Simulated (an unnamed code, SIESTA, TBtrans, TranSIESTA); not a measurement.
## Green-function transport: two Cu(111) faces with their outer planes 4.4 Å apart

Which level of theory is enough for the transmission of two Cu(111) faces with their outer planes 4.4 Å apart? The current runs along the third cell vector; the first and last atoms are layers of the leads.

Calculated with SIESTA 5.4.2, TranSIESTA 5.4.2, TBtrans 5.4.2 and the unnamed code; PBE, numerical atomic orbitals (DZP), PseudoDojo norm-conserving files converted to PSML; other levels are named step by step, in the first sound run; inputs show where later runs differ.

In doubt: a PseudoDojo file used here is known to give poor structures and forces, which bears on pressures, cells, forces and phonons.

### Step 1. Set-up

The cell holds 12 atoms: 12 Cu. Cell: a = 2.574 Å, b = 2.574 Å, c = 27.517 Å, α = 90.0°, β = 90.0°, γ = 60.0°. Regions: left electrode layer, 3 atoms (3 Cu); scattering region, 6 atoms (6 Cu); right electrode layer, 3 atoms (3 Cu). The structure's axis is c.

As a file:

```
Cu
1.0
     2.57387    0.00000    0.00000
     1.28693    2.22904    0.00000
     0.00000    0.00000   27.51710
Cu
12
Direct
  0.00000 0.00000 0.03819
  0.33333 0.33333 0.11456
  0.66667 0.66667 0.19093
  0.00000 0.00000 0.26730
  0.33333 0.33333 0.34368
  0.66667 0.66667 0.42005
  0.00000 0.00000 0.57995
  0.33333 0.33333 0.65632
  0.66667 0.66667 0.73270
  0.00000 0.00000 0.80907
  0.33333 0.33333 0.88544
  0.66667 0.66667 0.96181
```

### Step 2. One principal layer of the lead

First the electrode alone: a periodic run of one principal layer, saved for the self-energies. Its Fermi level is the reference for all that follows.

The input, ELEC.fdf:

```
SystemLabel ELEC
NumberOfAtoms 3
NumberOfSpecies 1
%block ChemicalSpeciesLabel
  1 29 Cu
%endblock ChemicalSpeciesLabel
LatticeConstant 1.0 Ang
%block LatticeVectors
  2.573869 0.000000 0.000000
  1.286934 2.229036 0.000000
  0.000000 0.000000 6.304665
%endblock LatticeVectors
AtomicCoordinatesFormat Ang
%block AtomicCoordinatesAndAtomicSpecies
  0.000000 0.000000 1.050777 1
  1.286934 0.743012 3.152332 1
  2.573869 1.486024 5.253887 1
%endblock AtomicCoordinatesAndAtomicSpecies
XC.Functional GGA
XC.Authors PBE
PAO.BasisSize DZP
PAO.EnergyShift 0.01 Ry
PAO.SplitNorm 0.15
Mesh.Cutoff 300 Ry
ElectronicTemperature 300 K
Spin non-polarized
MaxSCFIterations 200
SCF.MustConverge true
SCF.DM.Tolerance 0.0001
SCF.H.Tolerance 0.001 eV
SCF.Mixer.Method Pulay
SCF.Mixer.Weight 0.05
SCF.Mixer.History 10
WriteMullikenPop 1
%block kgrid.MonkhorstPack
  10 0 0 0.0
  0 10 0 0.0
  0 0 16 0.0
%endblock kgrid.MonkhorstPack
Diag.ParallelOverK true
TS.HS.Save true
TS.DE.Save true
```

Started as:

```bash
$ OMP_NUM_THREADS=1 mpirun -n 4 siesta ELEC.fdf > dzp.lead.out
```

What it wrote:

```text
[set-up: chosen lines alone; mixer, timer, moment and ruler lines and repeats of a warning are left out throughout]
                           *  WELCOME TO SIESTA  *
reinit: Reading from file ELEC.fdf
reinit: System Label: ELEC
Semicore shell(s) with  8 electrons included in the valence for Cu
%block PAO.Basis                 # Define Basis set
# WARNING: This information might be incomplete!
Cu                    5                    # Species label, number of l-shells
 n=3   0   1                         # n, l, Nzeta
   2.152
   1.000
 n=4   0   2                         # n, l, Nzeta
   6.292      4.520
   1.000      1.000
 n=3   1   1                         # n, l, Nzeta
   2.384
   1.000
 n=4   1   1                         # n, l, Nzeta
   6.292
   1.000
 n=3   2   2                         # n, l, Nzeta
   4.057      2.474
   1.000      1.000
%endblock PAO.Basis
siesta: System type = bulk
initatomlists: Number of atoms, orbitals, and projectors:      3    57    54
redata: Spin configuration                          = none
redata: Mesh Cutoff                                 =   300.0000 Ry
redata: Max. number of SCF Iter                     =      200
Total number of electrons:    57.000000
siesta: k-grid: Number of k-points = 860
Attempting to read DM from file... Failed...
InitMesh: MESH = 24 x 24 x 72 = 41472
InitMesh: Mesh cutoff (required, used) =   300.000   320.398 Ry
[...]
iscf     Eharris(eV)        E_KS(eV)     FreeEng(eV)     dDmax    Ef(eV) dHmax(eV)
   scf:    1   -15344.131937   -15433.377579   -15433.385290  1.852031  3.752233 26.736284
   scf:    2   -15457.492676   -15445.823510   -15445.830769  0.358534  2.918923 22.424273
   scf:    3   -15483.107431   -15474.978180   -15474.980257  1.241837 -0.849146  0.224823
   scf:    4   -15474.995008   -15474.990156   -15474.992374  0.023111 -0.817094  0.262112
   scf:    5   -15474.980132   -15474.987189   -15474.989606  0.070566 -0.986134  0.273293
   scf:    6   -15474.995264   -15474.992288   -15474.994626  0.016340 -0.992355  0.074581
   scf:    7   -15474.987157   -15474.990872   -15474.993134  0.008142 -1.040005  0.177979
   scf:    8   -15474.993247   -15474.992580   -15474.994893  0.005737 -1.014231  0.011071
mix: Pulay -- inversion failed, > SVD [rank/size] 4 / 7
   scf:    9   -15474.992582   -15474.992583   -15474.994900  0.000868 -1.014512  0.002954
   scf:   10   -15474.992583   -15474.992583   -15474.994900  0.000024 -1.014362  0.002208
   scf:   11   -15474.992583   -15474.992583   -15474.994900  0.000024 -1.014256  0.002043
   scf:   12   -15474.992583   -15474.992583   -15474.994900  0.000310 -1.012719  0.000623
   scf:   13   -15474.992583   -15474.992584   -15474.994899  0.000277 -1.013174  0.003967
   scf:   14   -15474.992583   -15474.992583   -15474.994900  0.000167 -1.012782  0.000613
   scf:   15   -15474.992583   -15474.992583   -15474.994900  0.000033 -1.012716  0.000002
SCF Convergence by DM+H criterion
max |DM_out - DM_in|         :     0.0000325302
max |H_out - H_in|      (eV) :     0.0000022301
SCF cycle converged after 15 iterations
[...]
siesta: E_KS(eV) =           -15474.9926
[...]
Max    0.000018    constrained
[...]
siesta: Final energy (eV):
siesta:  Band Struct. =   -2094.296910
siesta:       Kinetic =    7095.382599
siesta:       Hartree =    4651.602925
siesta:         Edftu =       0.000000
siesta:       Eso     =       0.000000
siesta:    Ext. field =       0.000000
siesta:         Exch. =   -1806.920002
siesta:         Corr. =     -95.827488
siesta:     Bulk bias =       0.000000
siesta:   Exch.-corr. =   -1902.747491
siesta:  Ion-electron =  -16525.326271
siesta:       Ion-ion =   -8793.904346
siesta:       Ekinion =       0.000000
siesta: D3 dispersion =       0.000000
siesta:         Total =  -15474.992583
siesta:         Fermi =      -1.012716
[...]
WARNING: BASIS_ENTHALPY and BASIS_HARRIS_ENTHALPY files are deprecated. They will be removed in future releases.
[...]
Mulliken Atomic Populations:
Atom #   charge [q] valence [e]  Species
     1    -0.000000   19.000000  Cu
     2     0.000000   19.000000  Cu
     3    -0.000000   19.000000  Cu
--------------------
 Total     0.000000
[...]
Job completed
Job completed
```

The job ended after 11 s (4 MPI ranks of Arm Neoverse V2, shared host; peak memory 0.63 GiB).

This step gave:

```
free energy                                    : -15474.9949 eV
Fermi energy                                   : -1.013 eV
orbitals                                       : 57
largest coupling past the next principal layer : 0 eV
```

SIESTA lists orbital radii in bohr. The longest on the lead's atoms, 6.29 bohr, is 3.33 Å, so two such orbitals overlap up to 6.66 Å; the nearest atoms of layers two apart are 8.54 Å apart. The projectors of the pseudopotentials let the Hamiltonian reach a little farther than the overlap.

The open system couples each principal layer to its neighbours alone. The stored Hamiltonian has no element past the next layer.

### Step 3. Self-consistent junction, 0 V, case PBE, DZP

This step: PBE, numerical atomic orbitals (DZP), PseudoDojo norm-conserving files converted to PSML; open system by non-equilibrium Green functions (TranSIESTA 5.4.2).

Now the junction itself. A periodic cycle gives a start, then the density is found from Green functions with open boundaries, summed on a complex contour that starts below the deepest valence shell.

The input, DEV.fdf:

```
SystemLabel DEV
NumberOfAtoms 12
NumberOfSpecies 1
%block ChemicalSpeciesLabel
  1 29 Cu
%endblock ChemicalSpeciesLabel
LatticeConstant 1.0 Ang
%block LatticeVectors
  2.573869 0.000000 0.000000
  1.286934 2.229036 0.000000
  0.000000 0.000000 27.517105
%endblock LatticeVectors
AtomicCoordinatesFormat Ang
%block AtomicCoordinatesAndAtomicSpecies
  0.000000 0.000000 1.050777 1
  1.286934 0.743012 3.152332 1
  2.573869 1.486024 5.253887 1
  0.000000 0.000000 7.355442 1
  1.286934 0.743012 9.456997 1
  2.573869 1.486024 11.558552 1
  0.000000 0.000000 15.958552 1
  1.286934 0.743012 18.060107 1
  2.573869 1.486024 20.161662 1
  0.000000 0.000000 22.263217 1
  1.286934 0.743012 24.364772 1
  2.573869 1.486024 26.466327 1
%endblock AtomicCoordinatesAndAtomicSpecies
XC.Functional GGA
XC.Authors PBE
PAO.BasisSize DZP
PAO.EnergyShift 0.01 Ry
PAO.SplitNorm 0.15
Mesh.Cutoff 300 Ry
ElectronicTemperature 300 K
Spin non-polarized
MaxSCFIterations 200
SCF.MustConverge true
SCF.DM.Tolerance 0.002
SCF.H.Tolerance 0.03 eV
TS.SCF.DM.Tolerance 0.0001
TS.SCF.H.Tolerance 2.205e-04 Ry
SCF.Mixer.Method Pulay
SCF.Mixer.Weight 0.05
SCF.Mixer.History 10
WriteMullikenPop 1
%block kgrid.MonkhorstPack
  10 0 0 0.0
  0 10 0 0.0
  0 0 2 0.0
%endblock kgrid.MonkhorstPack
%block TS.Elecs
  Left
  Right
%endblock TS.Elecs
%block TS.Elec.Left
  HS ELEC.TSHS
  DM-init bulk
  chemical-potential Left
  semi-inf-direction -A3
  electrode-position 1
  bulk true
  Eta 0.0001 eV
  Out-of-core true
  tbt.Out-of-core false
%endblock TS.Elec.Left
%block TS.Elec.Right
  HS ELEC.TSHS
  DM-init bulk
  chemical-potential Right
  semi-inf-direction +A3
  electrode-position end -1
  bulk true
  Eta 0.0001 eV
  Out-of-core true
  tbt.Out-of-core false
%endblock TS.Elec.Right
%block TS.ChemPots
  Left
  Right
%endblock TS.ChemPots
%block TS.ChemPot.Left
  mu V/2
  contour.eq
    begin
      C-Left
      T-Left
    end
%endblock TS.ChemPot.Left
%block TS.Contour.C-Left
  part circle
  from -130.0 eV + V/2 to -10 kT + V/2
  points 40
  method g-legendre
%endblock TS.Contour.C-Left
%block TS.Contour.T-Left
  part tail
  from prev to inf
  points 10
  method g-fermi
%endblock TS.Contour.T-Left
%block TS.ChemPot.Right
  mu -V/2
  contour.eq
    begin
      C-Right
      T-Right
    end
%endblock TS.ChemPot.Right
%block TS.Contour.C-Right
  part circle
  from -130.0 eV - V/2 to -10 kT - V/2
  points 40
  method g-legendre
%endblock TS.Contour.C-Right
%block TS.Contour.T-Right
  part tail
  from prev to inf
  points 10
  method g-fermi
%endblock TS.Contour.T-Right
TS.Elecs.Neglect.Principal true
TS.Contours.Eq.Pole 2.5 eV
%block TS.Contours.nEq
  neq
%endblock TS.Contours.nEq
%block TS.Contour.nEq.neq
  part line
  from -|V|/2 - 5 kT to |V|/2 + 5 kT
  delta 0.02 eV
  method mid-rule
%endblock TS.Contour.nEq.neq
Diag.ParallelOverK true
SaveElectrostaticPotential true
DM.UseSaveDM true
SolutionMethod transiesta
TS.Voltage 0 eV
TS.SCF.dQ.Converge false
TS.Contours.nEq.Eta 0.005 eV
```

Started as:

```bash
$ OMP_NUM_THREADS=1 mpirun -n 4 siesta DEV.fdf > dzp.scf0.out
```

What it wrote:

```text
[set-up: chosen lines alone; mixer, timer, moment and ruler lines and repeats of a warning are left out throughout]
                           *  WELCOME TO SIESTA  *
reinit: Reading from file DEV.fdf
reinit: System Label: DEV
Semicore shell(s) with  8 electrons included in the valence for Cu
# WARNING: This information might be incomplete!
siesta: System type = bulk
initatomlists: Number of atoms, orbitals, and projectors:     12   228   216
redata: Spin configuration                          = none
redata: Mesh Cutoff                                 =   300.0000 Ry
redata: Max. number of SCF Iter                     =      200
Total number of electrons:   228.000000
siesta: k-grid: Number of k-points = 116
Electrode: Left has very few k-points in the semi-infinite direction, at least 20 is recommended.
ts: Voltage                                         =    0.0000 Volts
ts: Electronic temperature                          =  300.000000 K
ts: Solution method                                 =    BTD
ts:           >> Electrodes <<
ts: >> Left
ts:   Semi-infinite direction for electrode         = negative wrt. E3
ts:   Chemical shift                                =    0.000000 eV
ts:   Electronic temperature                        =  300.000000 K
ts:   Bulk H, S in electrode region                 =    T
ts: >> Right
ts:   Semi-infinite direction for electrode         = positive wrt. E3
ts:   Chemical shift                                =    0.000000 eV
ts:   Electronic temperature                        =  300.000000 K
ts:   Bulk H, S in electrode region                 =    T
ts:            >> Residual contour <<
ts:    Number of poles                              =   16
ts:          >> Equilibrium contour <<
 Left principal cell is perfect!
 Right principal cell is perfect!
Attempting to read DM, EDM from TSDE file... Failed...
Attempting to read DM from file... Failed...
transiesta: Initialization run using siesta
InitMesh: MESH = 24 x 24 x 288 = 165888
InitMesh: Mesh cutoff (required, used) =   300.000   302.748 Ry
[...]
iscf     Eharris(eV)        E_KS(eV)     FreeEng(eV)     dDmax    Ef(eV) dHmax(eV)
   scf:    1   -61158.025895   -61660.953372   -61660.972638  2.897438  3.620985 97.866942
   scf:    2   -53454.235890   -59179.616812   -59179.651268  1.395053  6.136901911.940008
   scf:    3   -62635.485274   -61407.887058   -61407.923427  0.786027  3.307644361.204364
   scf:    4   -59446.985488   -61287.352424   -61287.381960  1.350203 -2.759541397.025243
   scf:    5   -61622.708108   -61467.083044   -61467.113639  0.110830 -2.433541342.267771
   scf:    6   -61689.634948   -61583.040313   -61583.058800  0.120794 -2.833496296.325035
   scf:    7   -61787.734079   -61691.088262   -61691.104042  0.086779 -2.956225244.934204
   scf:    8   -61935.309794   -61844.800391   -61844.814443  0.159276 -2.729883133.280920
   scf:    9   -61786.135302   -61816.948891   -61816.965385  0.013220 -2.962992165.326929
   scf:   10   -61803.168672   -61810.139370   -61810.156448  0.005582 -3.002311171.491731
   scf:   11   -61880.708973   -61848.185465   -61848.199010  0.032567 -2.769372129.372355
   scf:   12   -61894.437210   -61898.319951   -61898.329326  0.074184 -2.387769  5.837171
   scf:   13   -61883.564550   -61893.955981   -61893.967074  0.040214 -2.650296 39.323650
   scf:   14   -61887.855412   -61896.896221   -61896.904280  0.028975 -2.372637 23.122378
   scf:   15   -61890.317129   -61893.957996   -61893.965303  0.005652 -2.268468 37.895675
   scf:   16   -61895.148774   -61898.314164   -61898.323864  0.021192 -2.507923 10.547097
   scf:   17   -61896.823278   -61898.294159   -61898.302636  0.007776 -2.437291 11.086411
   scf:   18   -61898.714552   -61898.672098   -61898.680534  0.009529 -2.511745  1.427599
   scf:   19   -61898.123678   -61898.478210   -61898.486376  0.006187 -2.508534  8.196894
   scf:   20   -61898.641750   -61898.570643   -61898.579359  0.005258 -2.517363  5.984623
   scf:   21   -61898.540914   -61898.556255   -61898.564873  0.003650 -2.529684  6.399963
   scf:   22   -61898.723939   -61898.670594   -61898.679470  0.005214 -2.576339  1.968322
   scf:   23   -61898.648986   -61898.660686   -61898.669613  0.005477 -2.596056  2.591598
   scf:   24   -61898.691729   -61898.679831   -61898.688902  0.004263 -2.612114  1.146771
[... further lines left out ...]
ts-q:   113.769    56.763     0.289    56.763     0.273  0.953E-01
ts-scf:    4   -70637.918383   -70639.423675   -70639.423675  0.037509 -2.624592  2.340019
ts-q:   113.750    56.763     0.258    56.763     0.256  0.269E-01
ts-scf:    5   -70637.726696   -70638.629154   -70638.629154  0.012007 -2.624592  0.517041
ts-q:   113.753    56.763     0.231    56.763     0.236 -0.163E-01
ts-scf:    6   -70637.079761   -70637.889258   -70637.889258  0.010770 -2.624592  0.451452
ts-q:   113.754    56.763     0.236    56.763     0.238 -0.842E-02
ts-scf:    7   -70638.145488   -70638.012246   -70638.012246  0.001935 -2.624592  0.197771
ts-q:   113.765    56.763     0.272    56.763     0.260  0.599E-01
ts-scf:    8   -70640.147651   -70639.058200   -70639.058200  0.017549 -2.624592  1.562415
ts-q:   113.766    56.763     0.276    56.763     0.263  0.685E-01
ts-scf:    9   -70639.309867   -70639.179383   -70639.179383  0.001969 -2.624592  1.766009
ts-q:   113.759    56.763     0.242    56.763     0.242  0.556E-02
ts-scf:   10   -70637.300888   -70638.296895   -70638.296895  0.013539 -2.624592  0.141126
ts-q:   113.758    56.763     0.233    56.763     0.227 -0.184E-01
ts-scf:   11   -70637.512944   -70637.923755   -70637.923755  0.005538 -2.624592  0.508622
ts-q:   113.759    56.763     0.240    56.763     0.242  0.386E-02
ts-scf:   12   -70638.626049   -70638.262374   -70638.262374  0.005741 -2.624592  0.188752
ts-q:   113.758    56.763     0.238    56.763     0.237 -0.414E-02
ts-scf:   13   -70638.013844   -70638.143803   -70638.143803  0.001911 -2.624592  0.067123
ts-q:   113.758    56.763     0.238    56.763     0.238 -0.234E-02
ts-scf:   14   -70638.202111   -70638.171765   -70638.171765  0.000421 -2.624592  0.021354
ts-q:   113.758    56.763     0.238    56.763     0.238 -0.253E-02
ts-scf:   15   -70638.166272   -70638.169148   -70638.169148  0.000099 -2.624592  0.001708
SCF Convergence by DM+H criterion
max |DM_out - DM_in|         :     0.0000986496
max |H_out - H_in|      (eV) :     0.0017082337
     Q(TS) - Q(dev)          :    -0.0025337997
SCF cycle converged after 15 iterations
[...]
siesta: E_KS(eV) =           -61898.6325
[...]
Max    0.182904    constrained
[...]
Max    0.182904    constrained
[...]
transiesta: Charge distribution, target =    228.00000
Total charge                  [Q]  :    227.99747
Device                        [D]  :    113.75796
Left                          [E1] :    56.76342
Left                 / device [C1] :     0.23806
Right                         [E2] :    56.76342
Right                / device [C2] :     0.23803
Other                         [O]  :      0.23658
Excess charge                [dQ]  : -2.53380E-03
[...]
siesta: Final energy (eV):
siesta:  Band Struct. =   -8732.094061
siesta:       Kinetic =   28389.046092
siesta:       Hartree =   32037.213177
siesta:         Edftu =       0.000000
siesta:       Eso     =       0.000000
siesta:    Ext. field =       0.000000
siesta:         Exch. =   -7227.682331
siesta:         Corr. =    -382.613330
siesta:     Bulk bias =       0.000000
siesta:   Exch.-corr. =   -7610.295661
siesta:  Ion-electron =  -93326.444073
siesta:       Ion-ion =  -21388.152044
siesta:       Ekinion =       0.000000
siesta: D3 dispersion =       0.000000
siesta:         Total =  -61898.632509
ts:         E-dN  =       0.000000
ts:     Band Stru =   -4355.484103
ts:       Kinetic =   14201.506280
ts:      Ion-elec =  -87878.440900
ts:         Total =  -70638.169148
siesta:         Fermi =      -2.624592
siesta: Atomic forces (eV/Ang):
siesta:      1    0.000000    0.000000    0.006575
siesta:      2   -0.000000   -0.000005    0.019113
siesta:      3   -0.000052   -0.000026    0.162573
siesta:      4    0.000037    0.000022    0.182832
siesta:      5   -0.000006   -0.000005    0.037978
siesta:      6   -0.000060   -0.000033   -0.021999
siesta:      7    0.000058    0.000033    0.021860
siesta:      8    0.000008    0.000005   -0.037998
siesta:      9   -0.000044   -0.000021   -0.182904
siesta:     10    0.000046    0.000026   -0.162609
siesta:     11    0.000018    0.000006   -0.018948
siesta:     12   -0.000011   -0.000000   -0.006459
siesta: ----------------------------------------
siesta:    Tot   -0.000005    0.000002    0.000011
[...]
WARNING: BASIS_ENTHALPY and BASIS_HARRIS_ENTHALPY files are deprecated. They will be removed in future releases.
[...]
Mulliken Atomic Populations:
Atom #   charge [q] valence [e]  Species
     1    -0.000000   19.000000  Cu
     2     0.000029   18.999971  Cu
     3    -0.000770   19.000770  Cu
     4    -0.004722   19.004722  Cu
     5    -0.052229   19.052229  Cu
     6     0.058950   18.941050  Cu
     7     0.058954   18.941046  Cu
     8    -0.052222   19.052222  Cu
     9    -0.004734   19.004734  Cu
    10    -0.000752   19.000752  Cu
    11     0.000030   18.999970  Cu
    12    -0.000000   19.000000  Cu
--------------------
 Total     0.002534
[...]
Job completed
Job completed
```

The job ended after 84 s (4 MPI ranks; peak memory 0.76 GiB).

This step gave:

```yaml
orbitals: 228
excess_charge_of_the_open_region: -0.00253 e
```

The open region is not held to a fixed charge; it ends 0.0025 electron under neutrality, which is small.

(Part 1 of 4 ends here.)

[Logs are printed without paths, hosts, clocks, repeated set-up lines and the standing remarks that a program may print on its own settings, such as how far it seeks lower states.]

[Hosts, paths, dates, database ids (printed as entryN), source tags and the programs' standing remarks are cut or masked in the printed files.]

[The hand estimate by Mott's formula is printed only where it lies within 25 % of the full integral.]
